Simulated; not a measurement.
# Quasiparticle gap of HfS2/HfS2 (1T bilayer), part 2 of 2

Aim: the quasiparticle gap of HfS2/HfS2 (1T bilayer), starting from PBEsol.

PBEsol, then G0W0 on it, plane waves, PAW. Known limits of the many-body steps: not at the basis limit; coarse mesh for a sheet; no spin-orbit coupling.

So far. Step 3 (The PBEsol band structure): The gap is indirect, with the least direct gap 0.98 eV higher.

## Step 4: The quasiparticle correction

G0W0 replaces the xc potential by the self-energy, built once from these orbitals. Only a window of levels is corrected, while the sums run over the empty bands that the input names. This step takes PAW set soft_1 files.

This step: G0W0 on PBEsol, plane waves, PAW; PAW set soft_1.

Input file input.yaml:

```yaml
crystal:
  lattice:
    - [3.5640158242, 0.0, 0.0]
    - [-1.7820079121, 3.0865282433, 0.0]
    - [0.0, 0.0, 40.2]
  atoms:
    - { symbol: Hf, position: [0.0, 0.0, 0.4303632353] }
    - { symbol: S, position: [0.3333333333, 0.6666666667, 0.4665628858] }
    - { symbol: S, position: [0.6666666667, 0.3333333333, 0.3941438441] }
    - { symbol: Hf, position: [0.0, 0.0, 0.5696367647] }
    - { symbol: S, position: [0.3333333333, 0.6666666667, 0.6058561559] }
    - { symbol: S, position: [0.6666666667, 0.3333333333, 0.5334371142] }
  periodic: [true, true, false]
kpoints:
  mp_grid: { grid: [6, 6, 1] }
hamiltonian:
  xc: pbesol
  pseudopotentials: { kind: paw, paw: { folder: soft_1 }, xc_functional: pbe }
scf:
  occupations: { method: fixed }
  convergence: { dr2_threshold: 1.0e-10 }
gw:
  n_empty_bands: 652
  ecut_chi: 75.0
  qp_bands: [v2, c2]
  qp_kpoints: band_edges
  screening: { model: contour_deformation }
```

Command:

```bash
dft run input.yaml --threads 8 --pin off --max-ram 17510MiB --backend cpu --events-out ev --progress --plain --runs-dir out
```

Numbers of over 12 decimals in the logs are rounded to 6 here.

Log:

```text
[...]
Crystal: 6 atoms, lattice volume = 442.218 Å³
Basis set: ecut = 420 eV, 8505 PW (Γ)
Bands: 46, of which v1, the nominal top of the filled ones, is band 38 counted from 1 (37 counted from 0)
Symmetry: 12 space group operations
[...]
k-points: 7 of 36
[...]
SCF iter   1: F=—  HF=-34748.135151 eV  |F-HF|=—  |Δ(HF+E_count)|=         —  Δρ=2.69e-2  dr2=4.75e0  ethr=3.10e-3  ⟨swp⟩=7.0  Hψ=1596  notcnv=0  defer=39
[...]
SCF iter  14: F=-34746.598816 eV  HF=-34746.598816 eV  |F-HF|=2.91e-11  |Δ(HF+E_count)|=  2.91e-11  Δρ=5.64e-8  dr2=1.88e-11  ethr=1.00e-12  ⟨swp⟩=22.6  Hψ=2332  notcnv=0
SCF 1 converged in 14 iterations: F = -34746.598816 eV  dr2 = 1.88e-11
[...]
G₀W₀ screening: q 1/7
[... further progress lines ...]
SCF converged after 14 iterations
Free energy (F): -34746.598816 eV
[...]
Internal energy: -34746.598816 eV  (E = F + TS)
E sigma→0 (E₀):  -34746.598816 eV
Fermi energy:    -6.195290 eV
[...]
--- Band table (eV; the first three rows and the last of 7) ---
  k-point 0: bands = [... 34 lower, -6.3240, -6.3240, -6.1953, -6.1953, -4.3166, -4.3166, -4.2757, -4.2757, ... 4 higher]
  k-point 1: bands = [... 34 lower, -7.1053, -6.9822, -6.8124, -6.4787, -4.4832, -4.4541, -3.4690, -3.4544, ... 4 higher]
  k-point 2: bands = [... 34 lower, -7.6121, -7.4479, -7.2470, -6.9918, -5.0812, -5.0079, -2.5283, -2.4496, ... 4 higher]
  k-point 6: bands = [... 34 lower, -8.4103, -8.1611, -8.1611, -7.9977, -3.5376, -3.3999, -2.8433, -2.8433, ... 4 higher]
--- G₀W₀: contour deformation, 7 samples at zero and on the imaginary axis and 1 off it, 36 q-points, 652 empty bands' worth ---
  eigenvalues of the whole cell's RPA ε∞ on this k-mesh (on a slab, of 1 + 4πα/V) = 1.2314, 4.6868, 4.6868; static W/v taken at q = 0 is 0.388203
  bands read: the sum over 690 bands ends inside a degenerate multiplet in 1 slot, whose members it reads at an even weight; the widest, k=6: bands 690 to 691 (counted from 1) at 1/2 each
  gw.qp_kpoints: band_edges: 4 of 7 stored k-points solved, in 1 pass; an edge of the gap read off the rows below is read off those points alone
    valence top: of the k-points left out ik 4 came nearest to being solved in a further pass, in band 38 (counted from 1, as in the quasiparticle table): it holds the edge there only if its correction is more favourable than any solved in that band by at least 0.688 eV; those differ by 0.078 eV
    conduction bottom: of the k-points left out ik 5 came nearest to being solved in a further pass, in band 39 (counted from 1, as in the quasiparticle table): it holds the edge there only if its correction is more favourable than any solved in that band by at least 0.948 eV; those differ by 0.148 eV
    ik  band        ε_KS         Σx   Σc(E_QP)       V_xc       Z   E_QP_lin       E_QP  E_QP is
     0    37     -6.1953   -18.7015     1.7967   -16.5087  0.7323    -6.5957    -6.5913  root
     0    38     -6.1953   -18.7015     1.7967   -16.5087  0.7323    -6.5957    -6.5913  root
     0    39     -4.3166   -10.8485    -4.5148   -16.1020  0.7362    -3.5581    -3.5779  root
     0    40     -4.3166   -10.8485    -4.5148   -16.1020  0.7362    -3.5581    -3.5779  root
     1    37     -6.8124   -18.1865     1.7409   -16.0662  0.7284    -7.1963    -7.1919  root
     1    38     -6.4787   -18.1126     1.9512   -15.7538  0.7242    -6.8914    -6.8863  root
     1    39     -4.4832   -10.5669    -4.2445   -15.4872  0.7380    -3.7915    -3.8074  root
     1    40     -4.4541   -10.5865    -4.2908   -15.5571  0.7364    -3.7579    -3.7744  root
     2    37     -7.2470   -18.4749     2.1189   -15.9130  0.7230    -7.6962    -7.6900  root
     2    38     -6.9918   -18.1868     2.1520   -15.6098  0.7177    -7.4232    -7.4168  root
     2    39     -5.0812   -10.2068    -3.9389   -14.7633  0.7423    -4.4520    -4.4637  root
     2    40     -5.0079   -10.3800    -3.8773   -14.8740  0.7410    -4.3794    -4.3913  root
     3    37     -7.3001   -18.1505     2.2638   -15.4360  0.7148    -7.7584    -7.7507  root
     3    38     -7.2234   -18.7458     2.2779   -15.9939  0.7232    -7.7047    -7.6973  root
     3    39     -5.2955   -10.3783    -3.7338   -14.7027  0.7420    -4.6947    -4.7050  root
     3    40     -5.2115   -10.5368    -3.6919   -14.8225  0.7407    -4.6070    -4.6176  root
```

Run time: 5.1 min. Hardware: 8 threads of Arm Neoverse V1, shared host; peak memory 8.6 GiB; 39 min of CPU time.

Numbers from this step:

* bands summed: 690
* plane waves in the screening matrix: 711
* q-points in the mesh: 36
* G0W0 gap on the mesh: 1.886 eV
* k of the valence top: 0, 0, 0
* k of the conduction bottom: 0, -0.5, 0
* starting gap on the mesh: 0.8998 eV
* Z at the valence top: 0.7323
* Z at the conduction bottom: 0.7420
* least direct G0W0 gap on the computed points: 2.953 eV

The gap on the mesh goes from 0.90 eV to 1.89 eV, a correction of +0.99 eV. Between the two edge states, bare exchange in place of the xc potential would open the gap by 6.52 eV, and correlation takes back 5.53 eV.

Limits: finite bands, cutoff and mesh; coarse mesh for a sheet; no spin-orbit coupling. v1 is the top filled band, c1 the lowest empty one. The levels before and after the correction (eV, zero at the valence-band top of each column):

```csv
,conduction bottom,valence top
Kohn-Sham,0.90,0.00
G0W0,1.89,0.00
```

```csv
,level,occupation,energy (eV)
Kohn-Sham,Γ v2-v1,2,0.000
Kohn-Sham,Γ c1-c2,0,1.879
Kohn-Sham,(0 -0.5 0) v2,2,-1.105
Kohn-Sham,(0 -0.5 0) v1,2,-1.028
Kohn-Sham,(0 -0.5 0) c1,0,0.900
Kohn-Sham,(0 -0.5 0) c2,0,0.984
G0W0,Γ v2-v1,2,0.000
G0W0,Γ c1-c2,0,3.013
G0W0,(0 -0.5 0) v2,2,-1.159
G0W0,(0 -0.5 0) v1,2,-1.106
G0W0,(0 -0.5 0) c1,0,1.886
G0W0,(0 -0.5 0) c2,0,1.974
```

How the two edges are built up, in eV (the quasiparticle level is the starting level plus Σx plus Σc less Vxc):

```csv
run,edge,start,Σx,Σc,Vxc,Z,QP
G0W0,valence top,-6.20,-18.70,1.80,-16.51,0.73,-6.59
G0W0,conduction bottom,-5.30,-10.38,-3.73,-14.70,0.74,-4.71
```

## Step 5: What spin-orbit coupling does to the gap

The many-body steps leave out spin-orbit coupling, so its effect is taken from a two-component run, with twice the bands.

This step: DFT, PBEsol with spin-orbit coupling, plane waves, PAW; PAW set soft_1.

input.yaml: that of step 4 with these lines changed.

```diff
@@ -15,13 +15,21 @@
   mp_grid: { grid: [6, 6, 1] }
+  band_path:
+    path:
+      - [0.0, 0.0, 0.0]
+      - [0.5, 0.0, 0.0]
+      - [0.3333333333, 0.3333333333, 0.0]
+      - [0.3, 0.0, 0.0]
+    npoints: 1
 hamiltonian:
   xc: pbesol
-  pseudopotentials: { kind: paw, paw: { folder: soft_1 }, xc_functional: pbe }
+  pseudopotentials: { kind: paw_fr, paw: { folder: soft_1 }, xc_functional: pbe }
 scf:
-  occupations: { method: fixed }
-  convergence: { dr2_threshold: 1.0e-10 }
-gw:
-  n_empty_bands: 652
-  ecut_chi: 75.0
-  qp_bands: [v2, c2]
-  qp_kpoints: band_edges
-  screening: { model: contour_deformation }
+  occupations: { method: fermi_dirac, width: 0.02 }
+  n_extra_bands: 12
+magnetization:
+  noncollinear: true
+  spin_orbit: true
+output:
+  eigenvalues: true
+  forces: true
+  stress: true
```

Log:

```text
[...]
non-collinear run that drives no moment, with spin-orbit: no starting moment large enough to seed its density (crystal.atoms[].spin), no starting occupations that ask for one, no magnetisation constraint and no magnetic field, so the semilocal B_xc is pinned to zero
Crystal: 6 atoms, lattice volume = 442.218 Å³
Basis set: ecut = 420 eV, 8505 PW (Γ), exchange–correlation on 48×48×540 points (8 copies of the dense FFT grid, shifted against one another)
Bands: 88, of which v1, the nominal top of the filled ones, is band 76 counted from 1 (75 counted from 0)
Symmetry: 12 space group operations + 12 with time reversal
[...]
k-points: 7 of 36
Projection manifold: j_resolved (fully-relativistic pseudo-atomic orbitals)
[...]
SCF iter   1: F=—  HF=-34784.599339 eV  |F-HF|=—  |Δ(HF+E_count)|=         —  Δρ=2.69e-2  dr2=4.73e0  dr2_m=0.00e0 (ungated)  ethr=3.10e-3  |M|=0.00e0 ∫|m|=0.00e0 μB  |m|>n=0.0e0 m-floor=0.0e0 τ_xc=0.0e0  β_m=0.30  ⟨swp⟩=12.3  Hψ=2159  notcnv=0
[...]
spin=Noncollinear: Resta preconditioning applied to the charge; magnetization (m_x, m_y, m_z) channels mix plain (no charge-response kernel on spin).
SCF iter   2: F=—  HF=-34783.470816 eV  |F-HF|=—  |Δ(HF+E_count)|=    1.13e0  Δρ=1.57e-2  dr2=1.38e0  dr2_m=0.00e0 (ungated)  ethr=3.10e-3  |M|=0.00e0 ∫|m|=0.00e0 μB  |m|>n=0.0e0 m-floor=0.0e0 τ_xc=0.0e0  β_m=0.46  ⟨swp⟩=3.6  Hψ=579  notcnv=0  defer=48
[...]
SCF iter  11: F=-34783.083620 eV  HF=-34783.083621 eV  |F-HF|=3.44e-8  |Δ(HF+E_count)|=   7.56e-8  Δρ=2.26e-6  dr2=2.67e-8  dr2_m=0.00e0 (ungated)  ethr=1.32e-10  |M|=0.00e0 ∫|m|=0.00e0 μB  |m|>n=0.0e0 m-floor=0.0e0 τ_xc=0.0e0  ⟨swp⟩=19.9  Hψ=2599  notcnv=0
SCF 1 converged in 11 iterations: F = -34783.083620 eV  dr2 = 2.67e-8
[...]
SCF converged after 11 iterations
Magnetization: |M| = 0.0000 μB,  M = (+0.0000, +0.0000, +0.0000) μB
Absolute magnetization: 0.0000 μB (∫|m|)
  site 0: m = (+0.0000, +0.0000, +0.0000) μB, |m| = 0.0000 μB  (R = 1.04 Å)
  site 1: m = (+0.0000, +0.0000, +0.0000) μB, |m| = 0.0000 μB  (R = 1.04 Å)
  site 2: m = (+0.0000, +0.0000, +0.0000) μB, |m| = 0.0000 μB  (R = 1.04 Å)
  site 3: m = (+0.0000, +0.0000, +0.0000) μB, |m| = 0.0000 μB  (R = 1.04 Å)
  site 4: m = (+0.0000, +0.0000, +0.0000) μB, |m| = 0.0000 μB  (R = 1.04 Å)
  site 5: m = (+0.0000, +0.0000, +0.0000) μB, |m| = 0.0000 μB  (R = 1.04 Å)
Free energy (F): -34783.083620 eV
[...]
Internal energy: -34783.083620 eV  (E = F + TS)
E sigma→0 (E₀):  -34783.083620 eV
Fermi energy:    -5.718580 eV
[...]
--- Forces (eV/Å), atoms counted from 1 ---
  atom   1  Hf     0.00000000     0.00000000    -0.07735735
  atom   2  S      0.00000000     0.00000000    -0.04857929
  atom   3  S      0.00000000    -0.00000000    -0.03970281
  atom   4  Hf    -0.00000000    -0.00000000     0.07735735
  atom   5  S     -0.00000000     0.00000000     0.03970281
  atom   6  S      0.00000000    -0.00000000     0.04857929
  max |Σ_I F_I| component: 2.78e-17 eV/Å
--- 2D stress c σ (N/m, compression-positive) ---
        2.104791      -0.000000       0.000000
       -0.000000       2.104791       0.000000
        0.000000       0.000000       0.000000
  P = ½ c Tr σ = 2.1048 N/m
--- Band table (eV; the first three rows and the last of 7) ---
  k-point 0: bands = [... 72 lower, -6.2532, -6.2532, -6.1256, -6.1256, -4.3280, -4.3280, -4.3071, -4.3071, ... 8 higher]
  k-point 1: bands = [... 72 lower, -6.8155, -6.8155, -6.4679, -6.4679, -4.4803, -4.4803, -4.4511, -4.4511, ... 8 higher]
  k-point 2: bands = [... 72 lower, -7.2716, -7.2716, -6.9636, -6.9636, -5.0744, -5.0744, -5.0016, -5.0016, ... 8 higher]
  k-point 6: bands = [... 72 lower, -8.1561, -8.1561, -7.9736, -7.9736, -3.5395, -3.5395, -3.4093, -3.4093, ... 8 higher]
```

It took 26 s on 8 threads; peak memory 3.1 GiB.

This step gave:

```
gap                             : 0.8362 eV
valence top at                  : Γ
conduction bottom at            : M
least direct gap                : 1.798 eV
cell height                     : 40.2 Å
thickness between outer atoms   : 8.511 Å
ionisation potential (top face) : 6.126 eV
electron affinity (top face)    : 5.289 eV
```

The gap stands −0.06 eV against PBEsol.

With spin-orbit coupling the PBEsol gap goes from 0.900 eV to 0.836 eV, a change of −0.064 eV, read at the same corners and edge points and on the mesh. Added to the G0W0 gap, 1.886 eV, it gives 1.823 eV.

## Step 6: What came out

| Property | Result |
| --- | --- |
| PBEsol gap | 0.90 eV, indirect |
| G0W0 gap on the mesh | 1.89 eV, from k = Γ to k = (0.000, -0.500, 0.000) |
| with the spin-orbit change | 1.82 eV |
| GW settings | 6×6×1 mesh, 652 empty bands, screening to 75 eV, PAW set soft_1 files |
| known limits | not at the basis limit; coarse mesh for a sheet |

In words: G0W0 changes the gap by +0.99 eV, from 0.90 eV to 1.89 eV on the mesh: the valence edge shifts by −0.40 eV and the conduction edge by +0.59 eV on the run's own scale; in a sheet such absolute shifts are far from their band limit. Z is 0.73 and 0.74 at the edges, as usual for well-defined quasiparticles. The GW step took 5.1 min, about 66 times the 4.7 s of the PBEsol step. The run is at finite bands, cutoff and mesh; with a second rung (301 bands and 41 eV gave 1.81 eV, 690 bands and 75 eV 1.89 eV), a line in one over the bands estimates the limit at 1.95 eV on this mesh. The mesh in the plane is coarse for a sheet; gap and any exciton binding can still move on denser ones.

[Paths, hosts, dates, memory and timing lines, banners, echoed tables and standing remarks are left out of the program output.]

[Logs are printed without paths, hosts, clocks, repeated set-up lines and the standing remarks that a program may print on its own settings, such as how far it seeks lower states.]

[Runs of the session that timed out or met a known fault of the program may be left out.]

[Cells called generated may have been cut or substituted from an entry of the Crystallography Open Database or the Materials Project.]

[Hosts, paths, dates, database ids (printed as entryN), source tags and the programs' standing remarks are cut or masked in the printed files.]
